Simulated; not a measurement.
# Changing one interface of ZrN/WS2/TaN, part 7 of 9

Aim: how does a layer inserted at one face change the conductance of ZrN/WS2/TaN? The lower electrode is ZrN rock salt(111), the upper one TaN rock salt(111); the barrier is WS2 3R layers (two layers in the relaxed core). In the first transport cell, after relaxation, the nearest pair of electrode and barrier is N–S at 3.37 Å, at a slant, too long for a bond, at the lower face and Ta–S at 2.66 Å, at a slant, at the upper one. A gap without bonds adds to the barrier. Added layers are forced onto the same net, whatever their own spacing. All share a net of side 3.253 Å, which strains the lower electrode by +0.0 %, the upper one by +4.1 % and the barrier by +2.6 %, against typed lattice constants near PBE's. The first steps treat the bulk electrodes alone.

PBE+D3(BJ) DFT, plane waves, PAW files (the session's first sound run).

So far, transmission at the Fermi level (a spin, zone mean): step 5 (transmission over a wide range of energy, inserted clean, atomic planes in the …) 0.0147; step 6 (conductance, inserted clean, atomic planes in the barrier 6) 0.00393. Also channels of the lower lead: step 5 1.38; step 6 1.37.

**8. Transmission over a wide range of energy, inserted 2 monolayer of Ta at the left face, gap between the electrodes 16.17 Å**

This step: PBE DFT, plane waves, PAW files; ballistic transmission by layer matching between semi-infinite leads.

System of this step: ZrN/2 monolayer of Ta/WS2/TaN. The cell holds 38 atoms: 15 N, 7 Zr, 10 Ta, 4 S and 2 W. Cell: a = 3.253 Å, b = 3.253 Å, c = 65.145 Å, α = 90.0°, β = 90.0°, γ = 120.0°. Regions: left electrode, 15 atoms (8 N and 7 Zr); barrier, 8 atoms (2 Ta, 4 S and 2 W); right electrode, 15 atoms (8 Ta and 7 N). Vacuum lies along c.

A wide window again for the changed junction, to set beside the clean one.

input.yaml reads:

```yaml
crystal:
  lattice:
    - [3.253, 0.0, 0.0]
    - [-1.6265, 2.8171806385, 0.0]
    - [0.0, 0.0, 65.1451630705]
  atoms:
    - { symbol: "N", position: [0.66666667, 0.33333333, 0.1074523368] }
    - { symbol: Zr, position: [0.0, 0.0, 0.1275005771] }
    - { symbol: "N", position: [0.33333333, 0.66666667, 0.1475488175] }
    - { symbol: Zr, position: [0.66666667, 0.33333333, 0.1675970579] }
    - { symbol: "N", position: [0.0, 0.0, 0.1876452983] }
    - { symbol: Zr, position: [0.33333333, 0.66666667, 0.2076935387] }
    - { symbol: "N", position: [0.66666667, 0.33333333, 0.2277417791] }
    - { symbol: Zr, position: [0.0, 0.0, 0.2477900195] }
    - { symbol: "N", position: [0.33333333, 0.66666667, 0.2678382599] }
    - { symbol: Zr, position: [0.66666667, 0.33333333, 0.2878865003] }
    - { symbol: "N", position: [0.0, 0.0, 0.3079347407] }
    - { symbol: Zr, position: [0.33333333, 0.66666667, 0.3279829811] }
    - { symbol: "N", position: [0.66666667, 0.33333333, 0.3480312215] }
    - { symbol: Zr, position: [0.0, 0.0, 0.3680794619] }
    - { symbol: "N", position: [0.33333333, 0.66666667, 0.388957999] }
    - { symbol: Ta, position: [0.66666667, 0.33333333, 0.4067435049] }
    - { symbol: Ta, position: [0.0, 0.0, 0.4418974763] }
    - { symbol: S, position: [0.33333333, 0.66666667, 0.4666191699] }
    - { symbol: W, position: [0.0, 0.0, 0.4915432825] }
    - { symbol: S, position: [0.33333333, 0.66666667, 0.514796473] }
    - { symbol: S, position: [0.0, 0.0, 0.5582319021] }
    - { symbol: W, position: [0.66666667, 0.33333333, 0.5811182667] }
    - { symbol: S, position: [0.0, 0.0, 0.6082874647] }
    - { symbol: Ta, position: [0.33333333, 0.66666667, 0.6371971293] }
    - { symbol: "N", position: [0.66666667, 0.33333333, 0.654738404] }
    - { symbol: Ta, position: [0.0, 0.0, 0.6730314239] }
    - { symbol: "N", position: [0.33333333, 0.66666667, 0.6913244439] }
    - { symbol: Ta, position: [0.66666667, 0.33333333, 0.7096174638] }
    - { symbol: "N", position: [0.0, 0.0, 0.7279104837] }
    - { symbol: Ta, position: [0.33333333, 0.66666667, 0.7462035037] }
    - { symbol: "N", position: [0.66666667, 0.33333333, 0.7644965236] }
    - { symbol: Ta, position: [0.0, 0.0, 0.7827895436] }
    - { symbol: "N", position: [0.33333333, 0.66666667, 0.8010825635] }
    - { symbol: Ta, position: [0.66666667, 0.33333333, 0.8193755835] }
    - { symbol: "N", position: [0.0, 0.0, 0.8376686034] }
    - { symbol: Ta, position: [0.33333333, 0.66666667, 0.8559616234] }
    - { symbol: "N", position: [0.66666667, 0.33333333, 0.8742546433] }
    - { symbol: Ta, position: [0.0, 0.0, 0.8925476632] }
kpoints:
  mp_grid: { grid: [12, 12, 1] }
scf:
  occupations: { method: fermi_dirac, width: 0.1 }
  max_iter: 150
hamiltonian:
  xc: pbe
output:
  transmission:
    kmesh: [12, 12]
    e_range: [-2.5, 2.5]
    de: 0.1
    leads: [[6, 8], [30, 32]]
  dos: { projected: true, e_range: [-6, 5], de: 0.05 }
  write_potential: true
  write_density: true
  volumetric_format: npy
  elf: true
```

Started as:

```
> dft run input.yaml --threads 4 --pin off --max-ram 10240MiB --backend cpu --events-out ev --progress --plain --runs-dir out
```

Numbers of over 12 decimals in the logs are rounded to 6 here.

What it wrote:

```text
[...]
Crystal: 38 atoms, lattice volume = 597.009 Å³
Basis set: ecut = 420 eV, 11893 PW (Γ)
Bands: 209, of which v1, the nominal top of the filled ones, is band 171 counted from 1 (170 counted from 0)
Symmetry: 6 space group operations
[...]
k-points: 19 of 144 (time reversal used)
[...]
SCF iter   1: F=—  HF=-158785.667296 eV  |F-HF|=—  |Δ(HF+E_count)|=         —  Δρ=2.35e-2  dr2=7.48e2  ethr=1.77e-3  ⟨swp⟩=7.8  Hψ=19100  notcnv=0
[...]
SCF iter  12: F=-158783.133744 eV  HF=-158783.133744 eV  |F-HF|=2.24e-8  |Δ(HF+E_count)|=   7.01e-9  Δρ=9.12e-7  dr2=2.48e-8  ethr=2.93e-11  ⟨swp⟩=17.8  Hψ=12589  notcnv=0
SCF 1 converged in 12 iterations: F = -158783.133744 eV  dr2 = 2.48e-8
[...]
transmission: 135 of 1349 steps passed
transmission: 270 of 1349 steps passed
[...]
transmission: 1349 of 1349 steps passed
[...]
SCF converged after 12 iterations
Free energy (F): -158783.133744 eV
[...]
Internal energy: -158782.528961 eV  (E = F + TS)
E sigma→0 (E₀):  -158782.831352 eV
Entropy (-TS):   -0.604782 eV (-15.915 meV/atom)
Fermi energy:    13.255197 eV
[...]
--- Band table (eV; the first three rows and the last of 19) ---
  k-point 0: bands = [... 167 lower, 12.6139, 12.7762, 12.7762, 12.8527, 12.8989, 12.8989, 12.9706, 13.0239, ... 34 higher]
  k-point 1: bands = [... 167 lower, 12.6829, 12.7282, 12.7625, 12.8337, 12.8788, 12.9098, 13.0557, 13.0675, ... 34 higher]
  k-point 2: bands = [... 167 lower, 12.6740, 12.8068, 12.8341, 12.9372, 12.9983, 13.0871, 13.1250, 13.1389, ... 34 higher]
  k-point 18: bands = [... 167 lower, 13.3139, 13.3490, 13.5029, 13.5889, 13.6974, 13.8416, 13.8506, 13.9269, ... 34 higher]
--- Transmission ---
  basis      : 85 plane waves across, 71 finite elements along
  points     : 19, standing for a mesh of 12 x 12
[...]
channels       : 1.375000e0 a spin
[...]
slowest decay  : 0.2941 /Å at (0.3333, 0.3333)
[...]
channels       : 2.083333e0 a spin
[...]
junction   : crystal 0 to crystal 1, 16.00 to 48.53 Å
    transmission   : 5.246151e-2 a spin
[...]
```

Wall time 4 min (4 threads of Arm Neoverse V2, shared host); peak memory 4.3 GiB.

Numbers from this step:

```yaml
free_energy: -158783.1337 eV
fermi_energy: 13.26 eV
transmission_at_the_fermi_level_a_spin_zone_mean: 0.05246
channels_of_the_lower_lead: 1.375
channels_of_the_upper_lead: 2.083
potential_step_in_the_lower_lead: 59.5 meV
potential_step_in_the_upper_lead: 26.1 meV
```

One spin. Table of transmission, zone mean by energy, zero at the Fermi level:

```
energy (eV)  transmission, zone mean
      -2.50                   6.2e-4
      -2.30                  0.00252
      -2.20                  0.00260
      -2.00                   0.0441
      -1.90                   0.0584
      -1.80                  0.00858
      -1.60                   7.8e-4
      -1.50                   5.8e-4
      -1.30                  0.00130
      -1.10                  0.00615
      -0.90                  0.00414
      -0.80                  0.00999
      -0.60                   0.0451
      -0.40                   0.0161
      -0.30                   0.0197
      -0.10                   0.0541
       0.00                   0.0525
       0.10                   0.0242
       0.30                   0.0321
       0.40                   0.0258
       0.60                   0.0456
       0.80                   0.0244
       0.90                   0.0328
       1.10                   0.0646
       1.30                   0.0821
       1.50                    0.143
       1.60                    0.126
       1.80                    0.278
       2.00                    0.399
       2.10                    0.457
       2.20                    0.454
       2.30                    0.359
       2.40                    0.426
       2.50                    0.353
```

One spin. The open channels, zone mean by energy, zero at the Fermi level:

```
energy (eV)  lower lead  upper lead
      -2.50       0.188       0.951
      -2.30       0.312        1.08
      -2.00       0.396        1.24
      -1.80       0.396        1.28
      -1.50       0.646        1.37
      -1.30       0.729        1.45
      -1.10       0.729        1.51
      -0.80       0.938        1.75
      -0.60        1.02        1.79
      -0.40        1.20        1.75
      -0.10        1.29        1.92
       0.00        1.38        2.08
       0.10        1.38        1.71
       0.40         1.5        1.93
       0.60        1.71        2.18
       0.80        1.71        2.51
       1.10        1.96        3.01
       1.30        1.71        3.10
       1.50        1.96        3.01
       1.80        1.64        3.43
       2.00        2.06        3.58
       2.30        2.43        3.88
       2.50        2.51        3.74
```

Transmission over k1 and k2. At 0.0000 eV from the Fermi level.

Ten even steps from '0' (0.000) to '9' (0.346):
```
000220000000
000121000000
021099012000
022902092200
001920029100
000000400000
000192002910
000229020922
000021099012
000000012100
000000002200
000000000000
```
Columns: k1 (b1) from -0.5 to 0.417; rows upwards: k2 (b2) from -0.5 to 0.417.

Open channels of the lower lead over k1 and k2. At 0.0000 eV from the Fermi level.

Values, 12 rows by 12 columns:
```
1.00 1.00 1.00 2.00 2.00 1.00 1.00 1.00 1.00 1.00 1.00 1.00
1.00 1.00 1.00 1.00 2.00 1.00 1.00 1.00 1.00 1.00 0.00 1.00
2.00 2.00 1.00 1.00 2.00 2.00 1.00 1.00 2.00 2.00 1.00 1.00
1.00 2.00 2.00 2.00 1.00 2.00 1.00 2.00 2.00 2.00 1.00 1.00
1.00 1.00 1.00 2.00 2.00 3.00 3.00 2.00 2.00 1.00 1.00 1.00
1.00 1.00 1.00 1.00 1.00 3.00 3.00 3.00 1.00 1.00 1.00 1.00
1.00 1.00 1.00 1.00 2.00 2.00 3.00 3.00 2.00 2.00 1.00 1.00
1.00 1.00 1.00 2.00 2.00 2.00 1.00 2.00 1.00 2.00 2.00 2.00
2.00 1.00 1.00 2.00 2.00 1.00 1.00 2.00 2.00 1.00 1.00 2.00
1.00 1.00 0.00 1.00 1.00 1.00 1.00 1.00 2.00 1.00 1.00 1.00
1.00 1.00 1.00 1.00 1.00 1.00 1.00 1.00 2.00 2.00 1.00 1.00
1.00 1.00 1.00 2.00 1.00 1.00 1.00 1.00 1.00 2.00 1.00 1.00
```
Columns: k1 (b1) from -0.5 to 0.417; rows upwards: k2 (b2) from -0.5 to 0.417.

Open channels of the upper lead over k1 and k2. At 0.0000 eV from the Fermi level.

Ten even steps from '0' (1.00) to '9' (3.00):
```
005555009999
059555950999
555555555599
055599955509
055599995550
009599999590
005559999555
090555999555
599555555555
099905955595
099990055550
000500000500
```
Columns: k1 (b1) from -0.5 to 0.417; rows upwards: k2 (b2) from -0.5 to 0.417.

Projected DOS an atom over height of the atomic layer and energy from the Fermi level. Layers: N Zr N Zr N Zr N Zr N Zr N Zr N Zr N Ta Ta S W S S W S Ta N Ta N Ta N Ta N Ta N Ta N Ta N Ta; projections on atoms miss part of the total, and the computed bands can run out at the top of the range; a column is the mean of 3 neighbouring layers, the last of those left over.

Ten even steps from '_' (0.02 states/eV) to '@' (2.05 states/eV), each cell a mean:
```
__::..::..==**++::==::====
__::..::..--====::--::----
__::..::..::::----==--====
__::..::..::..--::--::----
__........::..--..::..::--
::........::..++..::..::::
%%..__..__::..--__::..::==
--..__..__::..::........==
::..______::__..........--
..________..__::........--
--________++--==__..__....
::________--::____..__....
__________--::____..__..__
__________--______________
____..____....::__________
....::..____##--__________
--::::::..__++--__________
++--==--::__==--__________
--**@@##**..==::____..____
--####****::::::....::....
__--++--##--::::::::::::::
..::::::==::==::==------==
```
Columns: height of the atomic layer (Å) from 8.31 to 57.5 (not evenly spaced); rows upwards: energy from the Fermi level (eV) from -6 to 1.95.

ELF in the ca plane at fractional y = 0.000, with atoms of Zr and N and Ta and W and S within 0.2 Å of it. It is the smooth field of the valence electrons, not physical close to the nuclei.

Ten even steps from '0' (0.03) to '9' (0.94), each cell a mean:
```
00179833763137634874233225636522124864773121
20048988852136888852112222565222112577731122
63003566422213566521111342111243111134211124
76100122113311111112321454212454123222122125
75101234212211233211211353112453112122112124
42016788632124788741111321232133111356411123
10059966863137867863222214666312113787852122
00189811663147501774333226515621125841773121
```
Columns run along c (16.0 Å, from fractional 0.52 to 0.77 of the cell), rows up along a (3.3 Å). Atoms in or near the plane, at fractional coordinates: S at (0.56, 0.00), S at (0.61, 0.00), Ta at (0.67, 0.00), N at (0.73, 0.00).

Valence density in the ca plane at fractional y = 0.000, with atoms of Zr and N and Ta and W and S within 0.2 Å of it. It is the smooth field of the valence electrons, not physical close to the nuclei.

Values in e/Å³, 5 rows by 16 columns, each cell a mean:
```
2.5 1.9 0.2 0.2 0.4 3.3 1.5 0.3 3.0 2.6 0.2 0.1 0.6 0.9 0.4 0.5
0.5 0.4 0.4 0.4 0.3 0.6 0.4 0.4 0.5 0.5 0.4 0.1 0.2 0.5 0.4 0.3
0.2 0.3 0.5 0.6 0.2 0.2 0.3 0.5 0.3 0.3 0.5 0.1 0.1 0.2 0.6 0.3
0.9 0.7 0.3 0.3 0.3 1.2 0.6 0.4 1.0 0.9 0.3 0.1 0.3 0.7 0.4 0.4
2.9 2.3 0.2 0.2 0.5 3.7 1.9 0.3 3.5 3.1 0.2 0.1 0.7 0.8 0.4 0.5
```
Columns run along c (16.0 Å, from fractional 0.36 to 0.60 of the cell), rows up along a (3.3 Å). Atoms in or near the plane, at fractional coordinates: Zr at (0.37, 0.00), Ta at (0.44, 0.00), W at (0.49, 0.00), S at (0.56, 0.00).

Electrostatic potential energy in the ca plane at fractional y = 0.000, with atoms of Zr and N and Ta and W and S within 0.2 Å of it. With pseudopotentials it is smooth inside the atoms' cores, unlike the true potential.

Ten even steps from '0' (-38 eV) to '9' (17 eV), each cell a mean:
```
99997322379986222379999873000378999610389998
99999644788888644788888886323688888876788888
99999988887788888988778888777888777788877788
89999999876678999987657889888988755788765678
99999999876678999987667888888888766788866678
99999877888888877888778887556788877888887888
99998422588987422589889874101578988743688898
99997233379986233379999862000378999500189998
```
Columns run along c (16.0 Å, from fractional 0.52 to 0.77 of the cell; values clipped at the 3rd and 97th percentile), rows up along a (3.3 Å). Atoms in or near the plane, at fractional coordinates: S at (0.56, 0.00), S at (0.61, 0.00), Ta at (0.67, 0.00), N at (0.73, 0.00).

At the Fermi level the transmission is 0.052, as a zone mean for one spin on this coarse mesh. In the worse lead the potential repeats within 60 meV, which the program flags as too much for a lead, so G carries that doubt.

**9. Conductance on a fine mesh, inserted 2 monolayer of Ta at the left face, gap between the electrodes 16.17 Å**

The conductance of the changed junction, on the mesh and energies of the first conductance run.

Edit input.yaml of step 8 so:

```diff
@@ -53,10 +53,5 @@
   transmission:
-    kmesh: [12, 12]
-    e_range: [-2.5, 2.5]
-    de: 0.1
+    kmesh: [30, 30]
+    e_range: [-0.26, 0.27]
+    de: 0.0375
     leads: [[6, 8], [30, 32]]
-  dos: { projected: true, e_range: [-6, 5], de: 0.05 }
-  write_potential: true
-  write_density: true
-  volumetric_format: npy
-  elf: true
```

What it wrote:

```text
[...]
Crystal: 38 atoms, lattice volume = 597.009 Å³
Basis set: ecut = 420 eV, 11893 PW (Γ)
Bands: 209, of which v1, the nominal top of the filled ones, is band 171 counted from 1 (170 counted from 0)
Symmetry: 6 space group operations
[...]
k-points: 19 of 144 (time reversal used)
[...]
SCF iter   1: F=—  HF=-158785.667296 eV  |F-HF|=—  |Δ(HF+E_count)|=         —  Δρ=2.35e-2  dr2=7.48e2  ethr=1.77e-3  ⟨swp⟩=7.8  Hψ=19100  notcnv=0
[...]
SCF iter  12: F=-158783.133744 eV  HF=-158783.133744 eV  |F-HF|=2.24e-8  |Δ(HF+E_count)|=   7.01e-9  Δρ=9.12e-7  dr2=2.48e-8  ethr=2.93e-11  ⟨swp⟩=17.8  Hψ=12589  notcnv=0
SCF 1 converged in 12 iterations: F = -158783.133744 eV  dr2 = 2.48e-8
[...]
transmission: 557 of 5551 steps passed
transmission: 1114 of 5551 steps passed
[...]
transmission: 5551 of 5551 steps passed
SCF converged after 12 iterations
Free energy (F): -158783.133744 eV
[...]
Internal energy: -158782.528961 eV  (E = F + TS)
E sigma→0 (E₀):  -158782.831352 eV
Entropy (-TS):   -0.604782 eV (-15.915 meV/atom)
Fermi energy:    13.255197 eV
[...]
--- Band table (eV; the first three rows and the last of 19) ---
  k-point 0: bands = [... 167 lower, 12.6139, 12.7762, 12.7762, 12.8527, 12.8989, 12.8989, 12.9706, 13.0239, ... 34 higher]
  k-point 1: bands = [... 167 lower, 12.6829, 12.7282, 12.7625, 12.8337, 12.8788, 12.9098, 13.0557, 13.0675, ... 34 higher]
  k-point 2: bands = [... 167 lower, 12.6740, 12.8068, 12.8341, 12.9372, 12.9983, 13.0871, 13.1250, 13.1389, ... 34 higher]
  k-point 18: bands = [... 167 lower, 13.3139, 13.3490, 13.5029, 13.5889, 13.6974, 13.8416, 13.8506, 13.9269, ... 34 higher]
--- Transmission ---
  basis      : 85 plane waves across, 61 finite elements along
  points     : 91, standing for a mesh of 30 x 30
[...]
filled         : 22.4 meV under the level at which it is neutral
    channels       : 1.373333e0 a spin
[...]
slowest decay  : 0.2934 /Å at (0.3333, 0.3333)
[...]
filled         : 3.1 meV over the level at which it is neutral
    channels       : 1.840000e0 a spin
[...]
junction   : crystal 0 to crystal 1, 16.00 to 48.53 Å
    transmission   : 6.107863e-2 a spin
[...]
resistance     : 2.0388e-2 Ω µm² beyond half of each lead's own
```

It took 4.6 min on 4 threads; peak memory 3.6 GiB.

This step gave:

* transmission at the Fermi level (a spin, zone mean): 0.06108
* channels of the lower lead: 1.373
* channels of the upper lead: 1.84
* junction conductance: 4.73e13 S/m²
* error estimates by source, in the log's order: 0.8, 0, 15.1, 88.9, 1.3 %
* resistance-area product beyond the leads: 0.02039 Ω um²

One spin. Transmission, zone mean against energy, zero at the Fermi level:

```
energy (eV)  transmission, zone mean
     -0.260                   0.0458
     -0.223                   0.0377
     -0.185                   0.0440
     -0.147                   0.0546
     -0.110                   0.0434
     -0.072                   0.0548
     -0.035                   0.0554
      0.003                   0.0611
      0.040                   0.0509
      0.077                   0.0504
      0.115                   0.0470
      0.152                   0.0433
      0.190                   0.0441
      0.228                   0.0416
      0.265                   0.0402
```

One spin. Table of open channels, zone mean by energy, zero at the Fermi level:

```
energy (eV)  lower lead  upper lead
     -0.260        1.23         1.9
     -0.223        1.27        1.85
     -0.185        1.28        1.85
     -0.147        1.27        1.82
     -0.110        1.28        1.82
     -0.072        1.31        1.82
     -0.035        1.34         1.8
      0.003        1.37        1.84
      0.040        1.39        1.91
      0.077        1.41        1.94
      0.115        1.43        1.95
      0.152        1.43        1.95
      0.190        1.45        1.93
      0.228        1.47        1.92
      0.265         1.5           2
```

Transmission over k1 and k2. At 0.0025 eV from the Fermi level; zeros and values more than six decades under the largest are shown at that floor.

log10 of the mean of each cell. Values, 12 rows by 16 columns:
```
-4.3 -3.8 -2.6 -1.6 -1.0 -0.9 -1.8 -3.0 -3.8 -3.4 -2.3 -1.7 -2.3 -2.1 -1.7 -2.7
-2.7 -2.5 -2.2 -1.6 -0.7 -0.8 -0.9 -1.8 -2.5 -2.5 -2.3 -1.7 -2.0 -1.9 -1.8 -2.0
-1.9 -1.2 -1.0 -1.9 -1.3 -0.6 -0.5 -1.1 -2.2 -1.4 -0.9 -1.6 -2.2 -2.0 -2.0 -2.4
-2.0 -0.6 -0.8 -0.7 -0.8 -1.1 -0.8 -1.1 -1.2 -0.7 -0.7 -0.6 -1.3 -2.0 -1.5 -2.0
-2.8 -1.6 -0.8 -0.7 -0.5 -1.1 -2.0 -2.0 -1.8 -0.9 -0.5 -0.7 -1.0 -1.9 -2.9 -2.9
-4.7 -3.0 -2.1 -1.7 -1.1 -1.4 -2.0 -1.5 -1.2 -1.8 -1.3 -1.1 -1.9 -2.1 -3.6 -4.0
-3.8 -3.7 -2.4 -1.7 -1.2 -0.8 -1.1 -1.9 -1.5 -1.9 -1.6 -0.9 -0.8 -1.5 -1.7 -3.1
-2.5 -2.2 -2.3 -1.5 -0.7 -0.7 -0.5 -1.1 -1.7 -1.5 -1.6 -0.9 -0.5 -0.8 -0.7 -1.7
-2.2 -1.7 -1.9 -2.3 -1.0 -0.6 -0.8 -1.0 -1.3 -0.7 -0.6 -0.9 -1.0 -1.0 -0.4 -1.5
-2.3 -2.1 -1.9 -2.0 -2.3 -1.8 -1.5 -1.9 -2.2 -1.0 -0.7 -0.9 -1.7 -2.0 -1.5 -1.7
-2.5 -1.6 -1.9 -1.9 -1.8 -1.6 -3.0 -3.6 -2.5 -1.6 -0.7 -0.5 -0.9 -1.8 -3.5 -3.4
-3.9 -2.7 -2.2 -2.4 -2.2 -2.2 -2.9 -4.6 -4.1 -3.1 -1.9 -1.8 -1.8 -2.1 -3.3 -4.2
```
Columns: k1 (b1) from -0.5 to 0.467; rows upwards: k2 (b2) from -0.5 to 0.467.

G = 4.7e13 S/m² (1/G = 0.0211 Ω µm²), 9.6 times the clean junction. The largest error estimate is 89 %, from the leads' potential steps. In the worse lead the potential repeats within 60 meV, which the program flags as too much for a lead, so G carries that doubt.

(Part 7 of 9 ends here.)

[Logs are printed without paths, hosts, clocks, repeated set-up lines and the standing remarks that a program may print on its own settings, such as how far it seeks lower states.]

[Hosts, paths, dates, database ids (printed as entryN), source tags and the programs' standing remarks are cut or masked in the printed files.]
